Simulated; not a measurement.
# Collinear magnetic orders of 1 ML Cr on Au(111), hcp site, 3 substrate layers

A self-consistent run ends on one state, which hangs on the start. Several orders of 1 ML Cr on Au(111), hcp site, 3 substrate layers are therefore started and their energies compared.

Program: an electronic-structure code. Level of theory: PBE; plane-wave spin-polarised DFT, collinear, PAW, self-consistent single point; PAW set soft_1. Results are calculated unless marked as measured.

### Step 1. Starting point

The cell holds 4 atoms: 3 Au and 1 Cr. Cell: a = 2.878 Å, b = 2.878 Å, c = 20.852 Å, α = 90.0°, β = 90.0°, γ = 120.0°. pseudomorphic film on the measured substrate lattice, hard-sphere layer spacings, unrelaxed, 14 A of vacuum. Vacuum lies along c.

### Step 2. Start 1: ferro +

The first start has every moment pointing the same way.

File input.yaml:

```yaml
crystal:
  lattice:
    - [2.877925, 0.0, 0.0]
    - [-1.438962, 2.492356, 0.0]
    - [0.0, 0.0, 20.851825]
  atoms:
    - { symbol: Au, position: [0.0, 0.0, 0.335702] }
    - { symbol: Au, position: [0.666667, 0.333333, 0.448393] }
    - { symbol: Au, position: [0.333333, 0.666667, 0.561084] }
    - { symbol: Cr, position: [0.666667, 0.333333, 0.664298], spin: 2.5 }
magnetization:
  spin_polarized: true
kpoints:
  mp_grid: { grid: [18, 18, 1] }
hamiltonian:
  xc: pbe
  pseudopotentials: { kind: paw, paw: { folder: soft_1 } }
scf:
  occupations: { method: fermi_dirac, width: 0.1 }
checkpoint:
  write: ground.run
  compress: false
  write_wavefunctions: false
  write_every: 100000
output:
  write_density: true
  write_potential: true
  elf: true
  volumetric_format: npy
```

On the command line:

```sh
dft run input.yaml --threads 4 --pin off --max-ram 8192MiB --backend cpu --events-out ev --progress --plain --runs-dir out
```

Numbers of over 12 decimals in the logs are rounded to 6 here.

The program printed:

```text
Warning: the atoms were moved onto the symmetric positions of the space group found under crystal.symmetry.tolerance 1.0e-5 (fractional; no operation is sought that the atoms, as they stand in a round, miss by more than twice it, and no atom is moved by as much as it), and the run uses the moved positions. Before a round's move an operation carried an atom to 3.60e-6 Å from where it should land, the largest such dist [...]
Engine: dft, aarch64-unknown-linux-gnu
Pseudopotentials: kind: paw
Pseudopotential: Au, paw, valence charge 19, recommended cutoff 420 eV (normal), soft_1/Au.paw
Pseudopotential: Cr, paw, valence charge 14, recommended cutoff 420 eV (normal), soft_1/Cr.paw
Functional definition: PBE
  parameter kappa = 0.804
  parameter beta = 0.066725
  exchange = pbe_x(kappa = kappa, mu = beta*pi^2/3)
  correlation = pbe_c(beta = beta)
Crystal: 4 atoms, lattice volume = 149.566 Å³
Basis set: ecut = 420 eV, 2913 PW (Γ)
Bands: 45, of which v1, the nominal top of the filled ones, is band 36 counted from 1 (35 counted from 0)
Symmetry: 6 space group operations
Space group: P3m1 (ITA 156), of the structure as read, at distance tolerance 5.3e-5 Å
Magnetic group: BNS 156.49 (UNI 1279), of the structure as read, at distance tolerance 5.3e-5 Å
k-points: 37 of 324 (time reversal used)
Non-local potential: Au, projectors of the file, l = 0: 3, l = 1: 2, l = 2: 2, l = 3: 1
Non-local potential: Cr, projectors of the file, l = 0: 3, l = 1: 2, l = 2: 3, l = 3: 1
PAW form: soft (Blöchl's): semilocal exchange-correlation on the pseudo side does not see the compensation charge
PAW one-centre angular grid: Au, 590 points (default); XC on 64 Gauss nodes
PAW one-centre angular grid: Cr, 590 points (default); XC on 64 Gauss nodes
Initial density: superposition of atomic densities (neutral atoms: chi_scale 0, normalization atom)
Starting moments: Σ|m| = 2.5 μB on 1 of 4 sites
Initial wavefunctions: pseudopotential atomic-orbital guess
Functional: x = pbe(κ = 0.804, μ = 0.219515), c = pbe(β = 0.066725)
SCF iter   1: F=—  HF=-42830.848156 eV  |F-HF|=—  |Δ(HF+E_count)|=         —  Δρ=4.52e-2 (↑4.52e-2 ↓3.00e-2)  dr2=1.29e1  dr2_m=6.58e-1  M=1.540 μB ∫|m|=1.574 μB  β_m=0.30  ethr=3.10e-3  ⟨swp⟩=8.3  Hψ=14253  notcnv=0  defer=9
Mixer restart at iter 1: flushing history
preconditioner: auto → LDOS  [metal: Δε(μ)=0.002 eV  Ē_g=7.342 eV  σ=0.100 eV  W_gap=0.00  n_scr=14 (ndim 8)  ℏωp=19.0 eV  f_vac=0.508  D(μ)=4.56/eV (n_scr^D=14)]
spin=Collinear: LDOS preconditioning applied to the charge; magnetization (m = ρ↑ − ρ↓) channel mixes plain (no charge-response kernel on spin).
SCF iter   2: F=—  HF=-42829.539992 eV  |F-HF|=—  |Δ(HF+E_count)|=    1.31e0  Δρ=3.31e-2 (↑3.29e-2 ↓3.31e-2)  dr2=2.80e0  dr2_m=1.26e0  M=3.448 μB ∫|m|=3.501 μB  β_m=0.31  ethr=3.10e-3  ⟨swp⟩=2.2  Hψ=6054  notcnv=0  defer=79
SCF iter   3: F=—  HF=-42829.314509 eV  |F-HF|=—  |Δ(HF+E_count)|=   2.25e-1  Δρ=2.89e-2 (↑2.89e-2 ↓2.56e-2)  dr2=1.04e0  dr2_m=9.32e-1  M=3.634 μB ∫|m|=3.701 μB  β_m=0.38  ethr=3.10e-3  ⟨swp⟩=1.7  Hψ=3446  notcnv=0  defer=79
SCF iter   4: F=—  HF=-42829.228528 eV  |F-HF|=—  |Δ(HF+E_count)|=   8.60e-2  Δρ=1.74e-2 (↑1.74e-2 ↓1.54e-2)  dr2=2.30e-1  dr2_m=3.43e-1  M=3.732 μB ∫|m|=3.816 μB  β_m=0.49  ethr=1.46e-3  ⟨swp⟩=2.0  Hψ=4148  notcnv=0  defer=102
SCF iter   5: F=—  HF=-42829.191906 eV  |F-HF|=—  |Δ(HF+E_count)|=   3.66e-2  Δρ=5.93e-3 (↑5.93e-3 ↓4.64e-3)  dr2=3.48e-2  dr2_m=3.69e-2  M=3.870 μB ∫|m|=3.970 μB  β_m=0.63  ethr=3.24e-4  ⟨swp⟩=2.0  Hψ=5253  notcnv=0  defer=102
SCF iter   6: F=—  HF=-42829.190740 eV  |F-HF|=—  |Δ(HF+E_count)|=   1.17e-3  Δρ=4.17e-3 (↑4.17e-3 ↓3.23e-3)  dr2=7.47e-3  dr2_m=1.84e-2  M=3.880 μB ∫|m|=3.981 μB  β_m=0.70  ethr=4.90e-5  ⟨swp⟩=1.8  Hψ=4069  notcnv=0  defer=113
SCF iter   7: F=—  HF=-42829.189070 eV  |F-HF|=—  |Δ(HF+E_count)|=   1.67e-3  Δρ=1.73e-3 (↑1.73e-3 ↓1.41e-3)  dr2=1.66e-3  dr2_m=3.31e-3  M=3.894 μB ∫|m|=3.998 μB  β_m=0.73  ethr=1.05e-5  ⟨swp⟩=2.1  Hψ=5006  notcnv=0  defer=116
SCF iter   8: F=—  HF=-42829.188947 eV  |F-HF|=—  |Δ(HF+E_count)|=   1.23e-4  Δρ=1.23e-3 (↑1.23e-3 ↓9.68e-4)  dr2=1.06e-3  dr2_m=1.63e-3  M=3.902 μB ∫|m|=4.006 μB  β_m=0.87  ethr=2.34e-6  ⟨swp⟩=1.4  Hψ=3514  notcnv=0  defer=116
SCF iter   9: F=—  HF=-42829.188772 eV  |F-HF|=—  |Δ(HF+E_count)|=   1.75e-4  Δρ=2.48e-4 (↑2.48e-4 ↓2.11e-4)  dr2=4.87e-5  dr2_m=6.67e-5  M=3.912 μB ∫|m|=4.017 μB  β_m=0.76  ethr=1.49e-6  ⟨swp⟩=2.0  Hψ=4516  notcnv=0  defer=116
SCF iter  10: F=—  HF=-42829.188759 eV  |F-HF|=—  |Δ(HF+E_count)|=   1.37e-5  Δρ=3.03e-5 (↑3.03e-5 ↓2.29e-5)  dr2=3.46e-6  dr2_m=4.12e-7  M=3.913 μB ∫|m|=4.019 μB  β_m=0.76  ethr=6.86e-8  ⟨swp⟩=2.4  Hψ=5937  notcnv=0  defer=116
SCF iter  11: F=—  HF=-42829.188760 eV  |F-HF|=—  |Δ(HF+E_count)|=   9.21e-7  Δρ=1.85e-5 (↑1.85e-5 ↓8.96e-6)  dr2=4.51e-7  dr2_m=1.97e-7  M=3.914 μB ∫|m|=4.019 μB  β_m=0.73  ethr=4.87e-9  ⟨swp⟩=2.8  Hψ=5920  notcnv=0  defer=116
SCF iter  12: F=—  HF=-42829.188760 eV  |F-HF|=—  |Δ(HF+E_count)|=   9.08e-8  Δρ=6.74e-6 (↑6.74e-6 ↓3.20e-6)  dr2=1.12e-7  dr2_m=2.24e-8  M=3.914 μB ∫|m|=4.019 μB  β_m=0.84  ethr=6.35e-10  ⟨swp⟩=2.2  Hψ=5494  notcnv=0  defer=116
SCF iter  13: F=-42829.188760 eV  HF=-42829.188760 eV  |F-HF|=2.74e-9  |Δ(HF+E_count)|=   6.21e-8  Δρ=1.50e-6 (↑1.29e-6 ↓1.50e-6)  dr2=7.42e-9  dr2_m=9.26e-10  M=3.914 μB ∫|m|=4.019 μB  ethr=1.41e-10  ⟨swp⟩=11.6  Hψ=9594  notcnv=0
SCF 1 converged in 13 iterations: F = -42829.188760 eV  dr2 = 7.42e-9
  greatest PAW one-centre occupation: 1.000 electrons in one spin orbital (limit 2), on the Au atom at site 2 (counted from 0), in its partial waves of l = 0
WARN: The output density's exchange-correlation potential varies sharply where the density is thin. Do not read a vacuum level from v_tot or v_xc, or from such a field of the output density. On a cell that repeats whose density bears no net charge and no dipole along the vacuum's axis use v_es (v_loc + v_h of the components); under efield.dipole_correction with no amplitude use v_es + v_field, which holds any externa [...]
SCF converged after 13 iterations
Magnetization: 3.9136 μB (37.4568 up, 33.5432 down)
Absolute magnetization: 4.0209 μB (∫|ρ↑−ρ↓|, with the PAW one-centre terms)
Spin contamination: 0.1262 ħ² per cell (⟨S²⟩ above its minimum at these occupations)
Per-site moments (μB) at R_I (Å): [(-0.00999898, 1.187143), (-0.00704601, 1.187143), (0.084574, 1.121574), (3.350616, 1.121574)]
Free energy (F): -42829.188760 eV
Harris-Foulkes:  -42829.188760 eV  (|F-HF|=2.74e-9)
Internal energy: -42829.089638 eV  (E = F + TS)
E sigma→0 (E₀):  -42829.139199 eV
Entropy (-TS):   -0.099122 eV (-24.780 meV/atom)
Fermi energy:    5.940222 eV
--- Per-component energies (eV) ---
  E_band       = -1779.131126
  E_kinetic    = 2034.241857
  E_local      = -81579.076157  (includes V_loc(G=0)·N_el)
  E_nonlocal   = 343.322016
  E_hartree    = 39908.894522
  E_xc         = -759.153186
  E_vxc        = -928.265855  (∫ρ·V_xc dr)
  E_paw        = -30419.158184  (= ΣΔE_a)
  E_vpaw       = -1467.142493  (= ΣTr[D̂ρ^β])
  E_aug_tail   = 0.005842  (compensation charges beyond the density's cutoff)
  E_ewald      = 27641.833652
  E_smearing   = -0.099122  (= −TS)
  E_closure    = -0.000000  (closes the sum)
  Σ components = -42829.188760   (vs F -42829.188760, Δ=0.00e0)
--- Band table (eV; the first three rows and the last of 74) ---
  k-point 0 ↑: bands = [... 32 lower, 3.7970, 3.7970, 3.8826, 4.7785, 4.7808, 4.7808, 5.7890, 5.7890, ... 5 higher]
  k-point 1 ↑: bands = [... 32 lower, 3.6527, 3.7996, 3.9737, 4.7458, 4.7977, 4.8185, 5.6895, 5.7852, ... 5 higher]
  k-point 2 ↑: bands = [... 32 lower, 3.4872, 3.8056, 4.1469, 4.6712, 4.7729, 4.9296, 5.7743, 5.9013, ... 5 higher]
  k-point 36 ↓: bands = [... 32 lower, 6.6953, 7.1213, 7.4926, 8.2717, 9.0957, 9.2379, 9.4114, 11.0385, ... 5 higher]
```

The job ended after 27 s (4 threads of Arm Neoverse V1, shared host; peak memory 0.79 GiB; 98 s of CPU time).

Site moment by atom:

| atom | site moment (μB) |
| --- | --- |
| Au1 | -0.01 |
| Au2 | -0.01 |
| Au3 | 0.08 |
| Cr4 | 3.35 |

The run ends ferromagnetic, with moments up to 3.35 μB.

Spin density in the ca plane at fractional y = 0.333, with atoms of Au and Cr within 0.2 Å of it.

Values in e/Å³, 5 rows by 16 columns, each cell a mean:
```
0.0 0.0 0.0 0.0 0.0 0.0 0.0 0.0 0.3 0.9 0.1 0.0 0.0 0.0 0.0 0.0
0.0 0.0 0.0 0.0 0.0 0.0 0.0 0.0 0.9 2.8 0.1 0.0 0.0 0.0 0.0 0.0
0.0 0.0 0.0 0.0 0.0 0.0 0.0 0.0 0.3 0.9 0.1 0.0 0.0 0.0 0.0 0.0
0.0 0.0 0.0 0.0 0.0 0.0 0.0 0.0 0.0 0.1 0.0 0.0 0.0 0.0 0.0 0.0
0.0 0.0 0.0 0.0 0.0 0.0 0.0 0.0 0.0 0.1 0.0 0.0 0.0 0.0 0.0 0.0
```
Columns run along c (16.0 Å, from fractional 0.23 to 1.00 of the cell), rows up along a (2.9 Å). Atoms in or near the plane, at fractional coordinates: Au at (0.45, 0.67), Cr at (0.66, 0.67).

Valence density in the ca plane at fractional y = 0.333, with atoms of Au and Cr within 0.2 Å of it. It is the smooth field of the valence electrons, not physical close to the nuclei.

Ten steps, logarithmic in the rise over the least value, from '0' (0 e/Å³) to '9' (19 e/Å³), each cell a mean:
```
00001222112566421122221245420000000000000000
00001111124788742111112489741000000000000000
00001111124799742111112589841000000000000000
00001111123688631111112478731000000000000000
00011232212455421223221245410000000000000000
00012343211222211234321111110000000000000000
00012454211121111244421111110000000000000000
00012343211233211234321112110000000000000000
```
Columns run along c (16.0 Å, from fractional 0.23 to 1.00 of the cell), rows up along a (2.9 Å). Atoms in or near the plane, at fractional coordinates: Au at (0.45, 0.67), Cr at (0.66, 0.67).

ELF in the ca plane at fractional y = 0.333, with atoms of Au and Cr within 0.2 Å of it. It is the smooth field of the valence electrons, not physical close to the nuclei.

Values, 5 rows by 16 columns, each cell a mean:
```
0.08 0.21 0.24 0.24 0.50 0.36 0.22 0.26 0.27 0.46 0.18 0.11 0.01 0.00 0.00 0.00
0.06 0.17 0.20 0.27 0.67 0.43 0.19 0.22 0.40 0.76 0.19 0.10 0.01 0.00 0.00 0.00
0.08 0.21 0.24 0.24 0.50 0.36 0.22 0.26 0.27 0.46 0.18 0.11 0.01 0.00 0.00 0.00
0.11 0.28 0.37 0.21 0.26 0.21 0.30 0.35 0.25 0.24 0.30 0.12 0.02 0.00 0.00 0.00
0.11 0.28 0.37 0.21 0.26 0.21 0.30 0.35 0.25 0.24 0.30 0.12 0.02 0.00 0.00 0.00
```
Columns run along c (16.0 Å, from fractional 0.23 to 1.00 of the cell), rows up along a (2.9 Å). Atoms in or near the plane, at fractional coordinates: Au at (0.45, 0.67), Cr at (0.66, 0.67).

### Step 3. Start 2: antiferro q=(0,1/2,0) +−

Wavevectors q are in fractions of the reciprocal vectors of the first cell as typed.

Now an order with opposed moments, at the same cutoff and smearing.

The cell is doubled to 8 atoms to hold this order.

input.yaml, the sections that differ from step 2:

```yaml
crystal:
  lattice:
    - [2.877925, 0.0, 0.0]
    - [-2.877924, 4.984712, 0.0]
    - [0.0, 0.0, 20.851825]
  atoms:
    - { symbol: Au, position: [0.0, 0.0, 0.335702] }
    - { symbol: Au, position: [0.0, 0.5, 0.335702] }
    - { symbol: Au, position: [0.666667, 0.1666665, 0.448393] }
    - { symbol: Au, position: [0.666667, 0.6666665, 0.448393] }
    - { symbol: Au, position: [0.333333, 0.3333335, 0.561084] }
    - { symbol: Au, position: [0.333333, 0.8333335, 0.561084] }
    - { symbol: Cr, position: [0.666667, 0.1666665, 0.664298], spin: 2.5 }
    - { symbol: Cr, position: [0.666667, 0.6666665, 0.664298], spin: -2.5 }
kpoints:
  mp_grid: { grid: [18, 9, 1] }
# magnetization, hamiltonian, scf, checkpoint: as in step 2
# output: removed
```

The program printed:

```text
[...]
Crystal: 8 atoms, lattice volume = 299.133 Å³
Basis set: ecut = 420 eV, 5857 PW (Γ)
Bands: 89, of which v1, the nominal top of the filled ones, is band 71 counted from 1 (70 counted from 0)
Symmetry: 2 space group operations
[...]
k-points: 50 of 162 (time reversal used)
[...]
Starting moments: Σ|m| = 5 μB on 2 of 8 sites
Starting magnetic order: antiferromagnet; a translation exchanges its spin sublattices: spin-degenerate at every k-point
[...]
SCF iter   1: F=—  HF=-85662.220165 eV  |F-HF|=—  |Δ(HF+E_count)|=         —  Δρ=3.25e-2 (↑3.25e-2 ↓3.25e-2)  dr2=2.33e1  dr2_m=5.57e-1  M=0.000 μB ∫|m|=6.088 μB  β_m=0.30  ethr=3.10e-3  ⟨swp⟩=6.6  Hψ=17487  notcnv=0  defer=106
[...]
SCF iter  12: F=-85659.217896 eV  HF=-85659.217896 eV  |F-HF|=2.18e-8  |Δ(HF+E_count)|=   5.20e-7  Δρ=1.10e-6 (↑1.10e-6 ↓1.10e-6)  dr2=2.68e-8  dr2_m=6.47e-10  M=0.000 μB ∫|m|=8.050 μB  ethr=7.04e-11  ⟨swp⟩=1.1  Hψ=11079  notcnv=0
SCF 1 converged in 12 iterations: F = -85659.217896 eV  dr2 = 2.68e-8
[...]
SCF converged after 12 iterations
Magnetization: 0.0000 μB (71.0000 up, 71.0000 down)
Absolute magnetization: 8.0634 μB (∫|ρ↑−ρ↓|, with the PAW one-centre terms)
[...]
Per-site moments (μB) at R_I (Å): [(0.000496723, 1.187143), (-0.000496723, 1.187143), (0.00281174, 1.187143), (-0.00281174, 1.187143), (0.025162, 1.121574), (-0.025162, 1.121574), (3.513272, 1.121574), (-3.513272, 1.121574)]
Free energy (F): -85659.217896 eV
[...]
Internal energy: -85659.096907 eV  (E = F + TS)
E sigma→0 (E₀):  -85659.157401 eV
Entropy (-TS):   -0.120989 eV (-15.124 meV/atom)
Fermi energy:    5.853507 eV
[...]
```

It took 49 s on 4 threads; peak memory 1.8 GiB.

Site moment by atom:

| atom | site moment (μB) |
| --- | --- |
| Au1 | 0.00 |
| Au2 | 0.00 |
| Au3 | 0.00 |
| Au4 | 0.00 |
| Au5 | 0.03 |
| Au6 | -0.03 |
| Cr7 | 3.51 |
| Cr8 | -3.51 |

The run ends antiferromagnetic, with moments up to 3.51 μB, 105 meV an atom below the first run in free energy.

### Step 4. Energies of the orders

Lowest of the starts tried; no proof of the ground state. Ranking, by row:

| typed order | final state | order kept | energy over the lowest (meV an atom) | energy (meV a magnetic atom) | largest moment (μB) | net moment (μB a cell) | atoms |
| --- | --- | --- | --- | --- | --- | --- | --- |
| antiferro q=(0,1/2,0) +- | antiferromagnetic | yes | 0 | 0 | 3.513 | 0 | 8 |
| ferro + | ferromagnetic | yes | 105 | 420.2 | 3.351 | 3.914 | 4 |

### Step 5. Summary of results

```
lowest state found                : antiferromagnetic (typed antiferro q=(0,1/2,0) +−)
largest site moment in that state : 3.51 μB
net moment a cell in that state   : 0 μB
next state                        : ferromagnetic, 420 meV a magnetic atom higher
```

Of the runs that finished, the antiferromagnetic state from the start «antiferro q=(0,1/2,0) +−» lies lowest, with moments up to 3.51 μB, 420 meV a magnetic atom below the next, a ferromagnetic state. The moments on Cr change by no more than 5 % between the orders, so they keep their size.

To bear in mind: Only free energies at a smearing of 0.1 eV are compared; with states at the Fermi level the differences shift at zero width. Only 2 distinct end states were reached, which is no proof of the ground state: further patterns and wavevectors are not in the ranking.

[Logs and program files are shortened in this print: banners, set-up blocks, solver, clock and traceback lines can be left out without a mark of their own.]

[Logs are printed without paths, hosts, clocks, repeated set-up lines and the standing remarks that a program may print on its own settings, such as how far it seeks lower states.]

[Hosts, paths, dates, database ids (printed as entryN), source tags and the programs' standing remarks are cut or masked in the printed files.]

[Where a cell is said to come from a database of computed structures, the database is the Materials Project.]
